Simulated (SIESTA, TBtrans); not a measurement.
# Transport through 13 atomic layers of Ge(001), Ge-terminated, between Pd(100) leads (relaxed at zero bias, lead layers held), part 2 of 3

A study of how the conductance of 13 atomic layers of Ge(001), Ge-terminated, between Pd(100) leads (relaxed at zero bias, lead layers held) changes with the level of theory. The current runs along the third cell vector; the first and last atoms are layers of the leads.

SIESTA 5.4.2 and TBtrans 5.4.2; PBE, numerical atomic orbitals (DZP), PseudoDojo norm-conserving files converted to PSML; other levels are named step by step (the session's first sound run).

So far. Step 2 (Relaxing the channel): The path lists 6 of the run's 7 geometries; the energy of the last one is missing from the table. From the first geometry to the last the energy changes by -0.590 eV. Step 3 (Bulk run of the lead): SIESTA lists orbital radii in bohr. The longest on the lead's atoms, 7.50 bohr, is 3.97 Å, so two such orbitals overlap up to 7.94 Å; the nearest atoms of layers two apart are 10.05 Å apart.

In doubt: a PseudoDojo file used here is known to give poor structures and forces, which bears on pressures, cells, forces and phonons.

## (4) Self-consistent junction, 0 V, case PBE, DZP, periodic

This step: PBE, numerical atomic orbitals (DZP), PseudoDojo norm-conserving files converted to PSML; periodic run of the junction (SIESTA 5.4.2).

System of this step: 13 atomic layers of Ge(001), Ge-terminated, between Pd(100) leads as built, then relaxed. The cell holds 39 atoms: 26 Pd and 13 Ge. Its edges and angles: a = 3.940 Å, b = 3.940 Å, c = 45.032 Å, α = 90.0°, β = 90.0°, γ = 90.0°. Regions: left electrode layer, 8 atoms (8 Pd); scattering region, 23 atoms (10 Pd and 13 Ge); right electrode layer, 8 atoms (8 Pd). The structure's axis is c.

The junction runs as a periodic cell, and its Hamiltonian is saved for the transmission.

The input, DEV.fdf:

```
SystemLabel DEV
NumberOfAtoms 39
NumberOfSpecies 2
%block ChemicalSpeciesLabel
  1 46 Pd
  2 32 Ge
%endblock ChemicalSpeciesLabel
LatticeConstant 1.0 Ang
%block LatticeVectors
  3.940000 0.000000 0.000000
  0.000000 3.940000 0.000000
  0.000000 0.000000 45.032038
%endblock LatticeVectors
AtomicCoordinatesFormat Ang
%block AtomicCoordinatesAndAtomicSpecies
  0.000000 0.000000 0.985000 1
  1.970000 1.970000 0.985000 1
  1.970000 0.000000 2.955000 1
  0.000000 1.970000 2.955000 1
  0.000000 0.000000 4.925000 1
  1.970000 1.970000 4.925000 1
  1.970000 0.000000 6.895000 1
  0.000000 1.970000 6.895000 1
  -0.000000 0.000000 8.881697 1
  1.970000 1.970000 8.862754 1
  1.970000 -0.000000 10.831845 1
  0.000000 1.970000 10.913080 1
  0.000000 -0.000000 12.441382 2
  1.970000 -0.000000 14.131570 2
  1.970000 1.970000 15.610223 2
  0.000000 1.970000 17.114375 2
  0.000000 0.000000 18.579302 2
  1.970000 -0.000000 20.058389 2
  1.970000 1.970000 21.530488 2
  0.000000 1.970000 23.002888 2
  -0.000000 -0.000000 24.482771 2
  1.970000 0.000000 25.947324 2
  1.970000 1.970000 27.452719 2
  0.000000 1.970000 28.932474 2
  -0.000000 -0.000000 30.621206 2
  1.970000 0.000000 32.150373 1
  -0.000000 1.970000 32.231246 1
  0.000000 -0.000000 34.182123 1
  1.970000 1.970000 34.202019 1
  1.970000 0.000000 36.173227 1
  -0.000000 1.970000 36.156970 1
  0.000000 0.000000 38.137038 1
  1.970000 1.970000 38.137038 1
  1.970000 0.000000 40.107038 1
  0.000000 1.970000 40.107038 1
  0.000000 0.000000 42.077038 1
  1.970000 1.970000 42.077038 1
  1.970000 0.000000 44.047038 1
  0.000000 1.970000 44.047038 1
%endblock AtomicCoordinatesAndAtomicSpecies
XC.Functional GGA
XC.Authors PBE
PAO.BasisSize DZP
PAO.EnergyShift 0.01 Ry
PAO.SplitNorm 0.15
Mesh.Cutoff 300 Ry
ElectronicTemperature 300 K
Spin non-polarized
MaxSCFIterations 200
SCF.MustConverge true
SCF.DM.Tolerance 0.0001
SCF.H.Tolerance 0.001 eV
SCF.Mixer.Method Pulay
SCF.Mixer.Weight 0.05
SCF.Mixer.History 10
WriteMullikenPop 1
%block kgrid.MonkhorstPack
  8 0 0 0.0
  0 8 0 0.0
  0 0 2 0.0
%endblock kgrid.MonkhorstPack
%block TS.Elecs
  Left
  Right
%endblock TS.Elecs
%block TS.Elec.Left
  HS ELEC.TSHS
  DM-init bulk
  chemical-potential Left
  semi-inf-direction -A3
  electrode-position 1
  bulk true
  Eta 0.0001 eV
  Out-of-core false
  tbt.Out-of-core false
%endblock TS.Elec.Left
%block TS.Elec.Right
  HS ELEC.TSHS
  DM-init bulk
  chemical-potential Right
  semi-inf-direction +A3
  electrode-position end -1
  bulk true
  Eta 0.0001 eV
  Out-of-core false
  tbt.Out-of-core false
%endblock TS.Elec.Right
%block TS.ChemPots
  Left
  Right
%endblock TS.ChemPots
%block TS.ChemPot.Left
  mu V/2
  contour.eq
    begin
      C-Left
      T-Left
    end
%endblock TS.ChemPot.Left
%block TS.Contour.C-Left
  part circle
  from -110.0 eV + V/2 to -10 kT + V/2
  points 40
  method g-legendre
%endblock TS.Contour.C-Left
%block TS.Contour.T-Left
  part tail
  from prev to inf
  points 10
  method g-fermi
%endblock TS.Contour.T-Left
%block TS.ChemPot.Right
  mu -V/2
  contour.eq
    begin
      C-Right
      T-Right
    end
%endblock TS.ChemPot.Right
%block TS.Contour.C-Right
  part circle
  from -110.0 eV - V/2 to -10 kT - V/2
  points 40
  method g-legendre
%endblock TS.Contour.C-Right
%block TS.Contour.T-Right
  part tail
  from prev to inf
  points 10
  method g-fermi
%endblock TS.Contour.T-Right
TS.Elecs.Neglect.Principal true
TS.Contours.Eq.Pole 2.5 eV
%block TS.Contours.nEq
  neq
%endblock TS.Contours.nEq
%block TS.Contour.nEq.neq
  part line
  from -|V|/2 - 5 kT to |V|/2 + 5 kT
  delta 0.02 eV
  method mid-rule
%endblock TS.Contour.nEq.neq
Diag.ParallelOverK true
SaveElectrostaticPotential true
DM.UseSaveDM true
SolutionMethod diagon
TS.HS.Save true
```

The run is started by

```bash
OMP_NUM_THREADS=1 mpirun -n 4 siesta DEV.fdf > periodic.scf0.out
```

What it wrote:

```text
[set-up: chosen lines alone; mixer, timer, moment and ruler lines and repeats of a warning are left out throughout]
                           *  WELCOME TO SIESTA  *
reinit: Reading from file DEV.fdf
reinit: System Label: DEV
Semicore shell(s) with  8 electrons included in the valence for Pd
Semicore shell(s) with 10 electrons included in the valence for Ge
# WARNING: This information might be incomplete!
siesta: System type = bulk
initatomlists: Number of atoms, orbitals, and projectors:     39   728   702
redata: Spin configuration                          = none
redata: Mesh Cutoff                                 =   300.0000 Ry
redata: Max. number of SCF Iter                     =      200
Total number of electrons:   650.000000
siesta: k-grid: Number of k-points = 77
Attempting to read DM from file... Failed...
InitMesh: MESH = 48 x 48 x 480 = 1105920
InitMesh: Mesh cutoff (required, used) =   300.000   314.008 Ry
[...]
iscf     Eharris(eV)        E_KS(eV)     FreeEng(eV)     dDmax    Ef(eV) dHmax(eV)
   scf:    1  -126365.641789  -127099.938035  -127100.064917  0.964036 -4.761809124.870171
   scf:    2   146063.231599   -39487.365694   -39487.471937  1.239687 -1.462447**********
   scf:    3  -116528.525432  -126865.732860  -126865.832498  1.234468 -4.240012173.294249
   scf:    4  -127508.358874  -127372.620793  -127372.738071  0.186100 -4.573232 50.939477
   scf:    5  -127332.770761  -127366.056528  -127366.177195  0.045607 -4.578622 50.108160
   scf:    6  -127391.333541  -127388.685177  -127388.806829  0.035470 -4.582249 36.826055
   scf:    7  -127407.708210  -127398.978688  -127399.101193  0.021500 -4.574646 28.521352
   scf:    8  -127417.547379  -127412.283512  -127412.408824  0.049867 -4.579414  7.056766
   scf:    9  -127387.261984  -127406.405149  -127406.532187  0.077692 -4.651054 24.489689
   scf:   10  -127413.637555  -127411.321043  -127411.449663  0.035564 -4.702730 14.846700
   scf:   11  -127414.364527  -127413.451845  -127413.581717  0.013253 -4.749493  7.645527
   scf:   12  -127413.635110  -127413.577075  -127413.707020  0.002725 -4.753616  7.291145
   scf:   13  -127414.430493  -127414.079091  -127414.209328  0.008125 -4.780127  4.669623
   scf:   14  -127414.521167  -127414.332895  -127414.463544  0.003777 -4.790647  2.938580
   scf:   15  -127414.525982  -127414.456751  -127414.587926  0.007179 -4.807409  1.171692
   scf:   16  -127413.791225  -127414.295113  -127414.427570  0.018186 -4.836372  3.607674
   scf:   17  -127414.294311  -127414.473959  -127414.606609  0.005309 -4.808968  1.255641
   scf:   18  -127414.505849  -127414.498201  -127414.631184  0.003384 -4.812993  0.271784
   scf:   19  -127414.497072  -127414.499198  -127414.632303  0.001258 -4.814983  0.146157
   scf:   20  -127414.499454  -127414.499592  -127414.632719  0.000266 -4.814005  0.053055
   scf:   21  -127414.499685  -127414.499666  -127414.632833  0.000342 -4.813844  0.034356
   scf:   22  -127414.499670  -127414.499684  -127414.632888  0.000406 -4.812741  0.030244
   scf:   23  -127414.499605  -127414.499677  -127414.632931  0.000322 -4.812443  0.038293
   scf:   24  -127414.499623  -127414.499682  -127414.632958  0.000167 -4.812355  0.036422
   scf:   25  -127414.499674  -127414.499693  -127414.632994  0.000167 -4.812124  0.013065
   scf:   26  -127414.499640  -127414.499669  -127414.633008  0.000187 -4.812249  0.012165
   scf:   27  -127414.499669  -127414.499669  -127414.633010  0.000073 -4.812161  0.007475
   scf:   28  -127414.499636  -127414.499653  -127414.633015  0.000132 -4.812046  0.006551
   scf:   29  -127414.499642  -127414.499648  -127414.633018  0.000286 -4.811700  0.004830
   scf:   30  -127414.499639  -127414.499643  -127414.633018  0.000046 -4.811646  0.004008
   scf:   31  -127414.499633  -127414.499638  -127414.633019  0.000023 -4.811590  0.004018
   scf:   32  -127414.499608  -127414.499623  -127414.633019  0.000088 -4.811477  0.001830
   scf:   33  -127414.499615  -127414.499619  -127414.633019  0.000025 -4.811492  0.001232
   scf:   34  -127414.499617  -127414.499618  -127414.633019  0.000026 -4.811469  0.000595
SCF Convergence by DM+H criterion
max |DM_out - DM_in|         :     0.0000263085
max |H_out - H_in|      (eV) :     0.0005951261
SCF cycle converged after 34 iterations
[...]
siesta: E_KS(eV) =          -127414.4996
[...]
Max    0.395284    constrained
[...]
siesta: Final energy (eV):
siesta:  Band Struct. =  -19364.200351
siesta:       Kinetic =   55862.488243
siesta:       Hartree =  239751.546323
siesta:         Edftu =       0.000000
siesta:       Eso     =       0.000000
siesta:    Ext. field =       0.000000
siesta:         Exch. =  -21428.917943
siesta:         Corr. =   -1255.061297
siesta:     Bulk bias =       0.000000
siesta:   Exch.-corr. =  -22683.979241
siesta:  Ion-electron = -537204.920687
siesta:       Ion-ion =  136860.365744
siesta:       Ekinion =       0.000000
siesta: D3 dispersion =       0.000000
siesta:         Total = -127414.499618
siesta:         Fermi =      -4.811469
[...]
WARNING: BASIS_ENTHALPY and BASIS_HARRIS_ENTHALPY files are deprecated. They will be removed in future releases.
[...]
Job completed
Job completed
```

It took 18 min on 4 MPI ranks of Arm Neoverse V2, shared host; peak memory 1.8 GiB.

Numbers from this step:

```
free energy  : -127414.6330 eV
Fermi energy : -4.811 eV
orbitals     : 728
lead step    : 0.01131 eV
```

This run is periodic; the leads' self-energies come in only at the next step. Counted from each run's Fermi level, the end layer's on-site energies lie 0.011 eV from those of the bulk electrode, a small step on average. The largest force on an atom between the electrode layers is 0.40 eV/Å.

## (5) T(E) at 0 V, case PBE, DZP, periodic

This step: PBE, numerical atomic orbitals (DZP), PseudoDojo norm-conserving files converted to PSML; Hamiltonian of the periodic cell between leads' self-energies (TBtrans 5.4.2).

With the Hamiltonian fixed, the transmission follows on an energy grid along the real axis; no further self-consistency is needed.

The input, TBT.fdf:

```
TS.Voltage 0 eV
TBT.HS DEV.TSHS
%block TBT.k
  14 0 0 0.0
  0 14 0 0.0
  0 0 1 0.0
%endblock TBT.k
%block TBT.Contour.line
  from -1.02 eV to 1.02 eV
  delta 0.04 eV
  method mid-rule
%endblock TBT.Contour.line
TBT.T.Bulk true
TBT.DOS.Gf true
TBT.T.Eig 0
TBT.Elecs.Eta 0.0001 eV
%include DEV.fdf
```

The run is started by

```bash
OMP_NUM_THREADS=1 mpirun -n 4 tbtrans TBT.fdf > periodic.tbt0.out
```

What it wrote:

```text
[set-up: chosen lines alone; mixer, timer, moment and ruler lines and repeats of a warning are left out throughout]
                           *  WELCOME TO TBtrans  *
reinit: Reading from file TBT.fdf
reinit: System Label: DEV
tbt: Number of transport k-points = 100
tbt: Electronic temperature (reference)             =  300.0000 K
tbt: No applied bias
tbt:           >> Electrodes <<
tbt: >> Left
tbt:   Chemical shift                               =    0.000000 eV
tbt:   Electronic temperature                       =  300.000000 K
tbt:   Electrode self-energy imaginary Eta          =  0.1000E-03 eV
tbt: >> Right
tbt:   Chemical shift                               =    0.000000 eV
tbt:   Electronic temperature                       =  300.000000 K
tbt:   Electrode self-energy imaginary Eta          =  0.1000E-03 eV
ts:              >> TBtrans contour <<
 Left principal cell is perfect!
 Right principal cell is perfect!
Region (23): [A]-device
  [ 9 -- 31 ]
  [ 1 -- 8 ]
  [ 9 -- 14 ]
  [ 32 -- 39 ]
  [ 25 -- 31 ]
Region (5): [TRI] device region
tbt: [memory] sum of electrode and sparse: 17.477 MB
tbt: Estimated file size of DEV.TBT.nc: 14.232 MB
[...]
Currents (ensure entire Fermi function window):
Left -> Right, V [V] / I [A]:  0.00000     V /  0.00000     A
Left -> Right, V [V] / P [W]:  0.00000     V /  0.00000     W
```

The job ended after 7.1 min (4 MPI ranks; peak memory 0.26 GiB).

This step gave:

| Item | Value |
| --- | --- |
| transmission at the Fermi level | 0.1314 |
| open channels of the lead | 3.163 |
| conductance | 0.1264 G₀ |
| conductance per area | 6.31e13 S/m² |

One spin. Table of transmission by energy, zero at the Fermi level:

| energy (eV) | transmission |
| --- | --- |
| -1.000 | 0.362 |
| -0.920 | 0.298 |
| -0.800 | 0.218 |
| -0.720 | 0.173 |
| -0.600 | 0.151 |
| -0.520 | 0.140 |
| -0.480 | 0.150 |
| -0.440 | 0.143 |
| -0.320 | 0.120 |
| -0.240 | 0.133 |
| -0.160 | 0.118 |
| -0.040 | 0.132 |
| 0.000 | 0.131 |
| 0.040 | 0.116 |
| 0.120 | 0.127 |
| 0.160 | 0.110 |
| 0.240 | 0.0519 |
| 0.320 | 0.0481 |
| 0.440 | 0.0527 |
| 0.520 | 0.0816 |
| 0.600 | 0.0892 |
| 0.720 | 0.0995 |
| 0.800 | 0.130 |
| 0.840 | 0.146 |
| 0.920 | 0.136 |
| 1.000 | 0.161 |

At the mean Fermi level; k in fractions of b1, b2. Transmission by k, the first 40 of 100 rows:

| k1 | k2 | weight | t |
| --- | --- | --- | --- |
| -0.4286 | 0 | 0.0102 | 0.3049 |
| -0.3571 | 0 | 0.0102 | 0.214 |
| -0.2857 | 0 | 0.0102 | 0.1025 |
| -0.2143 | 0 | 0.0102 | 0.06428 |
| -0.1429 | 0 | 0.0102 | 0.3777 |
| -0.07143 | 0 | 0.0102 | 0.9952 |
| 0 | 0 | 0.005102 | 0.8124 |
| 0.5 | 0 | 0.005102 | 0.1944 |
| -0.4286 | 0.07143 | 0.0102 | 0.2037 |
| -0.3571 | 0.07143 | 0.0102 | 0.02723 |
| -0.2857 | 0.07143 | 0.0102 | 0.04147 |
| -0.2143 | 0.07143 | 0.0102 | 0.2087 |
| -0.1429 | 0.07143 | 0.0102 | 0.6768 |
| -0.07143 | 0.07143 | 0.0102 | 1.378 |
| 0 | 0.07143 | 0.0102 | 0.9843 |
| 0.07143 | 0.07143 | 0.0102 | 1.378 |
| 0.1429 | 0.07143 | 0.0102 | 0.6768 |
| 0.2143 | 0.07143 | 0.0102 | 0.2087 |
| 0.2857 | 0.07143 | 0.0102 | 0.04147 |
| 0.3571 | 0.07143 | 0.0102 | 0.02723 |
| 0.4286 | 0.07143 | 0.0102 | 0.2037 |
| 0.5 | 0.07143 | 0.0102 | 0.09817 |
| -0.4286 | 0.1429 | 0.0102 | 0.002851 |
| -0.3571 | 0.1429 | 0.0102 | 1.96e-4 |
| -0.2857 | 0.1429 | 0.0102 | 0.01677 |
| -0.2143 | 0.1429 | 0.0102 | 0.01331 |
| -0.1429 | 0.1429 | 0.0102 | 0.3151 |
| -0.07143 | 0.1429 | 0.0102 | 0.4621 |
| 0 | 0.1429 | 0.0102 | 0.3745 |
| 0.07143 | 0.1429 | 0.0102 | 0.4621 |
| 0.1429 | 0.1429 | 0.0102 | 0.3151 |
| 0.2143 | 0.1429 | 0.0102 | 0.01331 |
| 0.2857 | 0.1429 | 0.0102 | 0.01677 |
| 0.3571 | 0.1429 | 0.0102 | 1.96e-4 |
| 0.4286 | 0.1429 | 0.0102 | 0.002851 |
| 0.5 | 0.1429 | 0.0102 | 0.001327 |
| -0.4286 | 0.2143 | 0.0102 | 5.87e-5 |
| -0.3571 | 0.2143 | 0.0102 | 4.22e-4 |
| -0.2857 | 0.2143 | 0.0102 | 0.002362 |
| -0.2143 | 0.2143 | 0.0102 | 0.01062 |

Mulliken DOS an atom, one spin over height of the atomic layer and energy from the Fermi level.

Ten even steps from '0' (0.0 states/eV) to '9' (13.7 states/eV), each cell a mean:
```
400000000000000000
900000000000000000
300000000000000000
300000000000000000
300000000000000000
300000000000000000
200000000000000000
200000000000000000
200000000000000000
200000000000000000
200000000000000000
200000000000000132
200000000000000001
200000000000000001
300000000000000000
300000000000000000
300000000000000000
400000000000000000
300000000000000000
300000000000000000
600000000000000000
200000000000000000
```
Columns: height of the atomic layer (Å) from 8.87 to 36.2 (not evenly spaced); rows upwards: energy from the Fermi level (eV) from -1 to 1.

One spin. Table of open channels of the lead by energy, zero at the Fermi level:

energy (eV), open channels of the lead and a bar from the least value:
```
   -1.000       4.45 ##########################
   -0.920       4.53 ###########################
   -0.800       4.30 #########################
   -0.720       4.36 #########################
   -0.600       4.65 ############################
   -0.520       4.45 ##########################
   -0.440       4.55 ###########################
   -0.320       4.73 ############################
   -0.240       4.61 ###########################
   -0.160       4.95 ##############################
   -0.040       3.65 ####################
    0.000       3.16 ################
    0.040       2.69 ############
    0.160       1.98 ######
    0.240       1.47 ##
    0.320       1.19 
    0.440       1.31 #
    0.520       1.31 #
    0.600       1.29 #
    0.720       1.33 #
    0.800       1.33 #
    0.920       1.45 ##
    1.000       1.45 ##
```

One spin; device region. Density of states, device against energy, zero at the Fermi level; read off at these points:

| energy (eV) | density of states, device (states/eV) |
| --- | --- |
| -1.000 | 14.2 |
| -0.960 | 13.6 |
| -0.920 | 37.3 |
| -0.880 | 23.3 |
| -0.840 | 14.9 |
| -0.800 | 21.9 |
| -0.720 | 16.0 |
| -0.680 | 18.7 |
| -0.640 | 20.6 |
| -0.560 | 19.7 |
| -0.520 | 18.3 |
| -0.440 | 16.6 |
| -0.400 | 17.0 |
| -0.360 | 16.6 |
| -0.280 | 18.4 |
| -0.240 | 16.7 |
| -0.200 | 16.0 |
| -0.120 | 15.3 |
| -0.080 | 15.4 |
| -0.040 | 53.2 |
| 0.000 | 12.4 |
| 0.040 | 11.3 |
| 0.080 | 12.9 |
| 0.120 | 15.0 |
| 0.200 | 11.5 |
| 0.240 | 12.9 |
| 0.280 | 11.5 |
| 0.360 | 9.06 |
| 0.400 | 9.10 |
| 0.440 | 9.43 |
| 0.520 | 10.8 |
| 0.560 | 10.6 |
| 0.640 | 10.4 |
| 0.680 | 10.2 |
| 0.720 | 10.8 |
| 0.800 | 11.4 |
| 0.840 | 15.0 |
| 0.880 | 36.4 |
| 0.960 | 11.6 |
| 1.000 | 10.1 |

The conductance is 0.126 G0. The layers next to the electrodes carry up to 31 times the density of states of their neighbours, as a mean over the energy window, which a clean join to the bulk electrodes would not give, so these densities of states aren't the junction's own. In two junctions of this kind that were run again with their own Hamiltonian in the electrode layers, the excess vanished and the conductance moved by 4 and 5 % (one of them with a smaller broadening too); single k-points can move more. By hand: With G0 = 2e²/h = 77.48 µS, G = 0.126 × 77.48 µS = 9.79 µS, a resistance of 102 kΩ a cell. Per area that is a resistance of 0.0159 Ω µm².

(Continued in part 3 of 3.)

[Logs are printed without paths, hosts, clocks, repeated set-up lines and the standing remarks that a program may print on its own settings, such as how far it seeks lower states.]

[Hosts, paths, dates, database ids (printed as entryN), source tags and the programs' standing remarks are cut or masked in the printed files.]

[The hand estimate by Mott's formula is printed only where it lies within 25 % of the full integral.]
